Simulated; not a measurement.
# 1T-MnSeTe bilayer (AA) in a perpendicular field

Aim: how the 1T-MnSeTe bilayer (AA) screens a field along its normal, and what the field does to its bands. A positive field points along +c.

Main program and level: unnamed code; plane-wave DFT, r2SCAN-D4, built-in PAW.

Report form: the programs' logs are mostly left out.

In doubt: warnings of the run leave room for a lower electronic state, so energies may not be the lowest and differences between runs may mislead.

### 1. The starting structure

The cell holds 6 atoms: 2 Te, 2 Mn and 2 Se. Its edges and angles: a = 3.637 Å, b = 3.637 Å, c = 49.041 Å, α = 90.0°, β = 90.0°, γ = 120.0°. Regions: layer 1: 1T-MnSeTe, 3 atoms (1 Te, 1 Mn and 1 Se); layer 2: 1T-MnSeTe, 3 atoms (1 Te, 1 Mn and 1 Se). Vacuum lies along c.

### 2. Relaxing the slab

The starting cell is a guess, so the in-plane lattice and the atoms are relaxed first, with the slab cut off from its images along the normal.

Contents of input.yaml:

```yaml
crystal:
  lattice:
    - [3.6372765, 0.0, 0.0]
    - [-1.81863825, 3.1499738496, 0.0]
    - [0.0, 0.0, 49.0405146639]
  atoms:
    - { symbol: Te, position: [0.6666666667, 0.3333333333, 0.4078260625] }
    - { symbol: Mn, position: [0.0, 0.0, 0.4408188773], spin: 4.0 }
    - { symbol: Se, position: [0.3333333333, 0.6666666667, 0.467373915] }
    - { symbol: Te, position: [0.6666666667, 0.3333333333, 0.532626085] }
    - { symbol: Mn, position: [0.0, 0.0, 0.5656188998], spin: -4.0 }
    - { symbol: Se, position: [0.3333333333, 0.6666666667, 0.5921739375] }
  periodic: [true, true, false]
magnetization:
  spin_polarized: true
kpoints:
  mp_grid: { grid: [12, 12, 1] }
hamiltonian:
  xc: r2scan
  dispersion: d4
scf:
  occupations: { method: fermi_dirac, width: 0.05 }
  convergence: { dr2_threshold: 1.0e-09 }
relax:
  f_tol: 0.004
  max_steps: 90
  cell: {}
output:
  write_potential: true
  write_density: true
  volumetric_format: npy
```

Launch:

```sh
$ dft run input.yaml --threads 4 --pin off --max-ram 12288MiB --backend cpu --events-out ev --progress --plain --runs-dir out
```

Elapsed: 8.1 min, on 4 threads of Intel Xeon Platinum 8375C at 2.90GHz (Ice Lake), shared host; peak memory 3 GiB; 32 min of CPU time.

Step by step:

```
step  energy less that of the first step (eV)  largest force component (eV/Å)  volume (Å³)
   1                                   0.0000                          0.4451       561.87
   2                                  -0.0290                          0.2711       571.50
   3                                  -0.0374                          0.0473       571.62
   4                                  -0.0379                          0.0214       572.62
   5                                  -0.0380                          0.0227       574.48
   6                                  -0.0380                          0.0014       574.52
  7*                                  -0.0388                          0.0014       574.52
```

Relaxation steps marked * repeat the geometry before them on a plane-wave basis chosen anew for their cell, so energy and pressure can jump there.

Forces are held to the 6 operations that the run works with; a distortion that breaks them can't arise in this run.

```
cell as run  before  after  change
      a (Å)   3.637  3.678  +1.1 %
      b (Å)   3.637  3.678  +1.1 %
```

The atoms that moved most (Å, along periodic axes as changes of fractional coordinates times the final cell, across vacuum about the mean position):

```
atom     dx     dy      dz  length
 Te1  0.000  0.000  -0.088   0.088
 Se6  0.000  0.000   0.070   0.070
 Mn5  0.000  0.000   0.062   0.062
 Mn2  0.000  0.000  -0.045   0.045
 Te4  0.000  0.000   0.039   0.039
 Se3  0.000  0.000  -0.039   0.039
```

The relaxed structure:

```xyz
6
Lattice="3.6780 0.0000 0.0000 -1.8390 3.1852 0.0000 0.0000 0.0000 49.0405" Properties=species:S:1:pos:R:3
Te    1.8390    1.0617   19.9125
Mn    0.0000    0.0000   21.5733
Se    0.0000    2.1235   22.8815
Te    1.8390    1.0617   26.1593
Mn    0.0000    0.0000   27.8005
Se    0.0000    2.1235   29.1100
```

Numbers from this step:

```yaml
energy_at_zero_smearing: -32757.6788 eV
total_moment: 0.08728 μB
site_moments: -0.2040, 3.411, -0.1066, 0.2027, -3.357, 0.1209 μB
```

Site moment by atom:

```
atom  site moment (μB)
 Te1             -0.20
 Mn2              3.41
 Se3             -0.11
 Te4              0.20
 Mn5             -3.36
 Se6              0.12
```

The lattice constant a goes from 3.637 to 3.678 Å.

### 3. Single point, field 0

A sawtooth potential applies the field, turning back in the middle of the vacuum. With the dipole correction the typed value is the field outside the slab. The induced dipole is small, so the SCF threshold is tight.

The cell differs from the one that the last finished run ended in (c 49.041 → 27.198 Å).

Contents of input.yaml:

```yaml
crystal:
  lattice:
    - [3.6779786189, 0.0, 0.0]
    - [-1.8389893094, 3.1852229185, 0.0]
    - [0.0, 0.0, 27.1975628986]
  atoms:
    - { symbol: Te, position: [0.6666666667, 0.3333333333, 0.3309120024], spin: -0.2 }
    - { symbol: Mn, position: [0.0, 0.0, 0.3919778823], spin: 3.41 }
    - { symbol: Se, position: [0.3333333333, 0.6666666667, 0.4400766955], spin: -0.11 }
    - { symbol: Te, position: [0.6666666667, 0.3333333333, 0.5605966615], spin: 0.2 }
    - { symbol: Mn, position: [0.0, 0.0, 0.6209399436], spin: -3.36 }
    - { symbol: Se, position: [0.3333333333, 0.6666666667, 0.6690879976], spin: 0.12 }
magnetization:
  spin_polarized: true
kpoints:
  mp_grid: { grid: [18, 18, 1] }
  band_path:
    path: [[0, 0, 0], [0.5, 0, 0], [0.33333333, 0.33333333, 0], [0, 0, 0]]
    npoints: 16
hamiltonian:
  xc: r2scan
  dispersion: d4
scf:
  occupations: { method: fermi_dirac, width: 0.02585 }
  convergence: { dr2_threshold: 1.0e-10 }
efield:
  axis: 3
  dipole_correction: true
  ramp_position: 0.97
  ramp_width: 0.06
  amplitude: 0
output:
  dos: { projected: true, e_range: [-6, 5] }
  bader: true
  write_potential: true
  write_density: true
  volumetric_format: npy
  elf: true
```

The job ended after 2.6 min (4 threads; peak memory 2.7 GiB).

This step gave:

* energy at zero smearing: -32757.6826 eV
* total moment: 0.1081 μB
* site moments: -0.2046, 3.418, -0.1080, 0.2066, -3.356, 0.1252 μB
* work function, upper face: 5.458 eV
* work function, lower face: 4.777 eV
* dipole along the normal: -0.04408 e·Å
* step between the vacuum levels: 0.6809 eV

Running mean over a fixed 2.6 Å (it still follows the layers) of the planar mean; the ramp of the sawtooth is left out. The electron's electrostatic potential energy less the Fermi level by z:

z (Å), electron's electrostatic potential energy less the Fermi level (eV) and a bar from the least value:
```
      3.5       4.78 ############################
      4.0       4.78 ############################
      4.5       4.78 ############################
      5.0       4.77 ############################
      5.5       4.76 ############################
      6.0       4.71 ############################
      6.5       4.49 ###########################
      7.0       3.63 #########################
      7.5       2.32 ######################
      8.0       1.39 ###################
      8.5      -0.19 ###############
      9.0      -1.95 ##########
      9.5      -3.73 ######
     10.0      -4.78 ###
     10.5      -5.73 
     11.0      -5.75 
     11.5      -4.99 ##
     12.0      -2.90 ########
     12.5      -0.58 ##############
     13.0       0.94 ##################
     13.5       1.24 ###################
     14.0       1.41 ###################
     14.5       0.57 #################
     15.0      -1.14 #############
     15.5      -3.07 #######
     16.0      -4.42 ####
     16.5      -5.40 #
     17.0      -5.92 
     17.5      -5.45 #
     18.0      -3.90 #####
     18.5      -1.40 ############
     19.0       0.91 ##################
     19.5       2.74 #######################
     20.0       4.27 ###########################
     20.5       5.18 #############################
     21.0       5.40 ##############################
     21.5       5.44 ##############################
     22.0       5.45 ##############################
     22.5       5.46 ##############################
     23.0       5.46 ##############################
     23.5       5.46 ##############################
     24.0       5.46 ##############################
```

The density of states has structure finer than the step of the table below, so its rows give means over 0.2 eV, whole bins alone (the curve runs from -6 to 1.99 eV). Peaks (eV: height): total -4.21: 18.7, -4.02: 13.9, -3.66: 16.2, -3.16: 14.7, -3.02: 13.5, -2.55: 13.7, 1.83: 24.3; up -4.81: 7.52, -4.21: 10.3, -3.66: 10.0, -3.02: 7.34, -2.55: 9.46, 1.53: 8.64, 1.80: 11.3; down -4.21: 8.31, -4.02: 9.07, -3.68: 10.5, -3.16: 7.35, -2.61: 7.33, 0.89: 7.26, 1.83: 16.4.

The density of states by energy, zero at the Fermi level; means over each step; values in states/eV a cell:

```
energy (eV)  total     up   down
       -5.8   1.11  0.565  0.550
       -5.6   2.09   1.13  0.962
       -5.4   3.39   1.74   1.65
       -5.2   3.63   1.86   1.76
       -5.0   5.33   2.52   2.81
       -4.8   7.23   3.81   3.42
       -4.6   5.75   2.61   3.14
       -4.4   8.16   3.92   4.24
       -4.2   9.93   5.37   4.56
       -4.0   8.10   3.90   4.19
       -3.8   3.42   1.56   1.86
       -3.6   9.82   4.77   5.04
       -3.4   5.14   2.06   3.08
       -3.2   8.99   4.82   4.17
       -3.0   8.79   4.60   4.19
       -2.8   6.27   3.29   2.97
       -2.6   9.16   4.43   4.73
       -2.4   4.47   2.63   1.84
       -2.2   4.91   2.33   2.57
       -2.0   5.15   2.52   2.63
       -1.8   5.64   2.68   2.96
       -1.6   5.76   2.89   2.87
       -1.4   4.30   2.11   2.20
       -1.2   3.29   1.73   1.56
       -1.0   2.40   1.17   1.24
       -0.8   2.01  0.946   1.06
       -0.6   2.04  0.881   1.16
       -0.4   1.67  0.778  0.894
       -0.2   1.81   1.30  0.509
        0.0   2.02   1.03  0.982
        0.2   2.19   1.23  0.964
        0.4   3.13   1.49   1.64
        0.6   2.59   1.05   1.54
        0.8   5.81   3.22   2.58
        1.0   4.73   2.29   2.44
        1.2   6.33   2.87   3.46
        1.4   4.11   2.06   2.05
        1.6   8.86   4.52   4.34
        1.8   10.8   5.38   5.46
```

Projected DOS per atom over height of the atomic layer and energy from the Fermi level. Layers: Te Mn Se Te Mn Se from below.

Ten even steps from '0' (0.10 states/eV) to '9' (3.27 states/eV), each cell a mean:
```
190180
160170
150150
221121
101101
001000
000000
000101
101101
302202
312313
312212
234234
243243
162162
071171
162162
353254
223232
122221
111110
000000
```
Columns: height of the atomic layer (Å) from 9 to 18.2 (not evenly spaced); rows upwards: energy from the Fermi level (eV) from -5.96 to 1.96.

Projected DOS per atom, spin up over height of the atomic layer and energy from the Fermi level. Layers: Te Mn Se Te Mn Se from below.

Ten even steps from '0' (0.01 states/eV) to '9' (2.90 states/eV), each cell a mean:
```
000090
100070
100050
211010
111000
001000
000000
000000
101100
101201
101201
111101
110223
140113
060101
080000
062101
151203
122101
021100
011100
000000
```
Columns: height of the atomic layer (Å) from 9 to 18.2 (not evenly spaced); rows upwards: energy from the Fermi level (eV) from -5.96 to 1.96.

Projected DOS per atom, spin down over height of the atomic layer and energy from the Fermi level. Layers: Te Mn Se Te Mn Se from below.

Values in states/eV, 22 rows by 6 columns, each cell a mean:
```
0.31 3.22 0.15 0.21 0.05 0.06
0.16 1.95 0.07 0.39 0.12 0.18
0.08 1.56 0.08 0.48 0.21 0.28
0.01 0.47 0.03 0.69 0.43 0.54
0.02 0.05 0.02 0.47 0.31 0.46
0.06 0.04 0.04 0.24 0.17 0.34
0.12 0.07 0.07 0.21 0.04 0.29
0.18 0.09 0.11 0.29 0.07 0.36
0.32 0.11 0.19 0.27 0.11 0.34
0.67 0.18 0.40 0.40 0.18 0.51
0.71 0.23 0.41 0.54 0.29 0.65
0.78 0.28 0.32 0.38 0.32 0.39
0.54 0.71 1.15 0.27 0.41 0.24
0.46 0.36 0.85 0.41 1.11 0.32
0.45 0.18 0.59 0.34 1.86 0.21
0.13 0.09 0.28 0.27 2.46 0.23
0.32 0.09 0.31 0.23 1.93 0.58
0.86 0.21 0.95 0.32 1.70 0.48
0.41 0.11 0.48 0.52 0.95 0.55
0.30 0.12 0.29 0.41 0.70 0.41
0.25 0.09 0.18 0.31 0.37 0.25
0.01 0.00 0.01 0.19 0.20 0.14
```
Columns: height of the atomic layer (Å) from 9 to 18.2 (not evenly spaced); rows upwards: energy from the Fermi level (eV) from -5.96 to 1.96.

Deep bands are left out, so band numbers here count from the lowest band kept and differ from the log's. Electronic bands along the path, in eV, zero at the Fermi level; # counts the bands kept:

```
  point  up #13  up #14  up #15  up #16  down #13  down #14  down #15  down #16
      Γ    0.27    0.37    0.37    0.89      0.34      0.38      0.38      0.96
halfway   -1.05   -0.83   -0.62    0.22     -0.97     -0.81     -0.62      0.28
      M   -1.79   -1.77   -1.62    0.67     -1.85     -1.71     -1.61      0.66
halfway   -2.35   -2.17   -1.78    0.21     -2.22     -2.03     -1.89      0.32
      K   -2.39   -2.23   -2.16   -0.20     -2.47     -2.27     -2.12      0.01
halfway   -1.71   -1.31   -0.61    0.37     -1.65     -1.29     -0.65      0.47
      Γ    0.27    0.37    0.37    0.89      0.34      0.38      0.38      0.96
```

Spin density in the ca plane at fractional y = 0.000, with atoms of Mn within 0.2 Å of it.

Values in e/Å³, 6 rows by 16 columns, each cell a mean:
```
 0.0  0.0  0.0  0.0  0.0  0.0  0.1  2.1  0.2  0.0  0.0  0.0  0.0 -1.8 -0.6  0.0
 0.0  0.0  0.0  0.0  0.0  0.0  0.0  0.1  0.0  0.0  0.0  0.0  0.0 -0.1 -0.1  0.0
 0.0  0.0  0.0  0.0  0.0  0.0  0.0  0.0  0.0  0.0  0.0  0.0  0.0  0.0  0.0  0.0
 0.0  0.0  0.0  0.0  0.0  0.0  0.0  0.0  0.0  0.0  0.0  0.0  0.0  0.0  0.0  0.0
 0.0  0.0  0.0  0.0  0.0  0.0  0.0  0.4  0.1  0.0  0.0  0.0  0.0 -0.3 -0.1  0.0
 0.0  0.0  0.0  0.0  0.0  0.0  0.2  3.4  0.4  0.0  0.0  0.0 -0.1 -2.9 -1.0  0.0
```
Columns run along c (16.0 Å, from fractional 0.12 to 0.71 of the cell), rows up along a (3.7 Å). Atoms in or near the plane, at fractional coordinates: Mn at (0.39, 0.00), Mn at (0.62, 0.00).

Valence density in the ca plane at fractional y = 0.000, with atoms of Mn within 0.2 Å of it. It is the smooth field of the valence electrons, not physical close to the nuclei.

Values in e/Å³, 6 rows by 16 columns, each cell a mean:
```
 0  0  0  0  0  0  0  0  5  4  0  0  0  0  3  7
 0  0  0  0  0  0  0  0  0  0  0  0  0  0  0  0
 0  0  0  0  0  0  0  0  0  0  0  0  0  0  0  0
 0  0  0  0  0  0  0  0  0  0  0  0  0  0  0  0
 0  0  0  0  0  0  0  0  1  1  0  0  0  0  1  1
 0  0  0  0  0  0  0  0  8  7  0  0  0  0  4 11
```
Columns run along c (16.0 Å, from fractional 0.07 to 0.66 of the cell), rows up along a (3.7 Å). Atoms in or near the plane, at fractional coordinates: Mn at (0.39, 0.00), Mn at (0.62, 0.00).

Electrostatic potential energy in the ca plane at fractional y = 0.000, with atoms of Mn within 0.2 Å of it. With pseudopotentials it is smooth inside the atoms' cores, unlike the true potential.

Ten even steps from '0' (-46 eV) to '9' (7 eV), each cell a mean:
```
99999999999999999999985000389999999999850002
99999999999999999999987423689999999999874236
99999999999999999998888877899999999988888778
99999999999999999987788999988999999887889999
99999999999999999987678999988899999876789999
99999999999999999987788999988899999877789999
99999999999999999988888888889999999988888888
99999999999999999999988656789999999999886557
99999999999999999999986101489999999999862004
99999999999999999999984000279999999999850001
```
Columns run along c (16.0 Å, from fractional 0.07 to 0.66 of the cell; values clipped at the 3rd and 97th percentile), rows up along a (3.7 Å). Atoms in or near the plane, at fractional coordinates: Mn at (0.39, 0.00), Mn at (0.62, 0.00).

The work function of the upper face is 5.46 eV.

### 4. Atoms held, field 0.1 V/Å

input.yaml, as its differences from that of step 3:

```diff
@@ -28,8 +28,6 @@
   dipole_correction: true
-  ramp_position: 0.97
-  ramp_width: 0.06
-  amplitude: 0
+  ramp_position: 0.9596
+  ramp_width: 0.0743
+  amplitude: 0.1
 output:
-  dos: { projected: true, e_range: [-6, 5] }
-  bader: true
   write_potential: true
@@ -37,2 +35 @@
   volumetric_format: npy
-  elf: true
```

Wall time 2.3 min (4 threads); peak memory 2.7 GiB.

The dipole is 0.0310 e·Å, 0.0751 e·Å from its value without field.

### 5. Atoms held, field -0.1 V/Å

input.yaml, as its differences from that of step 4:

```diff
@@ -30,3 +30,3 @@
   ramp_width: 0.0743
-  amplitude: 0.1
+  amplitude: -0.1
 output:
```

The job ended after 2.2 min (4 threads; peak memory 2.7 GiB; 8.6 min of CPU time).

The dipole is -0.119 e·Å, -0.0751 e·Å from its value without field.

### 6. Single point, field 0.2 V/Å

input.yaml, as its differences from that of step 5:

```diff
@@ -30,3 +30,3 @@
   ramp_width: 0.0743
-  amplitude: -0.1
+  amplitude: 0.2
 output:
```

Wall time 2.2 min (4 threads); peak memory 2.7 GiB; 8.8 min of CPU time.

The dipole is 0.106 e·Å, 0.150 e·Å from its value without field.

### 7. Single point, field -0.2 V/Å

input.yaml, as its differences from that of step 6:

```diff
@@ -30,3 +30,3 @@
   ramp_width: 0.0743
-  amplitude: 0.2
+  amplitude: -0.2
 output:
```

It took 2.2 min on 4 threads; peak memory 2.7 GiB; 8.5 min of CPU time.

The dipole is -0.194 e·Å, -0.150 e·Å from its value without field.

### 8. Single point, field 0.35 V/Å

input.yaml, as its differences from that of step 7:

```diff
@@ -28,6 +28,8 @@
   dipole_correction: true
-  ramp_position: 0.9596
-  ramp_width: 0.0743
-  amplitude: -0.2
+  ramp_position: 0.938
+  ramp_width: 0.1173
+  amplitude: 0.35
 output:
+  dos: { projected: true, e_range: [-6, 5] }
+  bader: true
   write_potential: true
@@ -35 +37,2 @@
   volumetric_format: npy
+  elf: true
```

The job ended after 2.6 min (4 threads; peak memory 2.7 GiB; 10 min of CPU time).

The dipole is 0.218 e·Å, 0.263 e·Å from its value without field.

(Continued in part 2 of 2.)

[Logs are printed without paths, hosts, clocks, repeated set-up lines and the standing remarks that a program may print on its own settings, such as how far it seeks lower states.]

[Hosts, paths, dates, database ids (printed as entryN), source tags and the programs' standing remarks are cut or masked in the printed files.]

[Maps of the electrostatic potential energy from the program leave out the sawtooth potential of an applied field or a dipole correction, so their vacuum need not be flat; planar profiles and work functions include it.]

[The density of states shown here was stored with 400 of the rows of the run's finer table, so its peaks can read low, often by over a quarter, or be missed, and its means over a window can be off by a tenth or more.]
